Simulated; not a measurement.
**In2S2 monolayer in a perpendicular field**

The cell holds 4 atoms: 2 S and 2 In. Cell: a = 3.874 Å, b = 3.874 Å, c = 23.188 Å, α = 90.0°, β = 90.0°, γ = 120.0°. Vacuum lies along c.

```
method                                     : plane-wave DFT, PBE-D3(BJ), built-in PAW (and 1 further level or step)
program                                    : unnamed code
settings of one run                        : cutoff 420 eV, 12×12×1 k-mesh, smearing width 0.02585 eV, 1 layers, stack In2S2 monolayer
cost                                       : 4 runs, 63 s in all on 2 threads of Intel Xeon 6975P-C (Granite Rapids), shared host (the runs of this entry)
notes                                      : The program’s warnings: xc potential rough in thin density. Semilocal functionals give gaps that are too small, and excitons are not included. Spin-orbit coupling is left out, which matters for the bands of elements this heavy.
gap without field                          : 1.86 eV
ionisation energy, upper face              : 6.41 eV
electron affinity, upper face              : 4.55 eV
equivalent conductor thickness, atoms held : 6.80 Å
```

The induced dipole equals that of a perfect conductor 6.80 Å thick, while the outer atoms lie 5.19 Å apart; an out-of-plane ε follows only once a thickness t is chosen, by 1 − 1/ε = 6.80 Å / t. The gap stays within 0.01 eV of 1.86 eV over the fields run, up to 0.1 V/Å in size.

**Arsenene monolayer in a perpendicular field**

The cell holds 2 atoms: 2 As. Its edges and angles: a = 3.571 Å, b = 3.571 Å, c = 19.398 Å, α = 90.0°, β = 90.0°, γ = 120.0°. Vacuum lies along c.

```
method                                     : plane-wave DFT, PBE-D3(BJ), built-in PAW (and 1 further level or step)
program                                    : unnamed code
settings of one run                        : cutoff 420 eV, 18×18×1 k-mesh, smearing width 0.02585 eV, 1 layers, stack arsenene monolayer
cost                                       : 4 runs, 30 s in all on 2 threads of Intel Xeon 6975P-C (Granite Rapids), shared host (the runs of this entry)
notes                                      : The program’s warnings: xc potential rough in thin density. Semilocal functionals give gaps that are too small, and excitons are not included. Spin-orbit coupling is left out.
gap without field                          : 1.53 eV
ionisation energy, upper face              : 5.26 eV
electron affinity, upper face              : 3.73 eV
equivalent conductor thickness, atoms held : 4.02 Å
```

The induced dipole equals that of a perfect conductor 4.02 Å thick, while the outer atoms lie 1.40 Å apart; an out-of-plane ε follows only once a thickness t is chosen, by 1 − 1/ε = 4.02 Å / t. The gap stays within 0.01 eV of 1.53 eV over the fields run, up to 0.1 V/Å in size.

[Logs are printed without paths, hosts, clocks, repeated set-up lines and the standing remarks that a program may print on its own settings, such as how far it seeks lower states.]

[Hosts, paths, dates, database ids (printed as entryN), source tags and the programs' standing remarks are cut or masked in the printed files.]

[Maps of the electrostatic potential energy from the program leave out the sawtooth potential of an applied field or a dipole correction, so their vacuum need not be flat; planar profiles and work functions include it.]
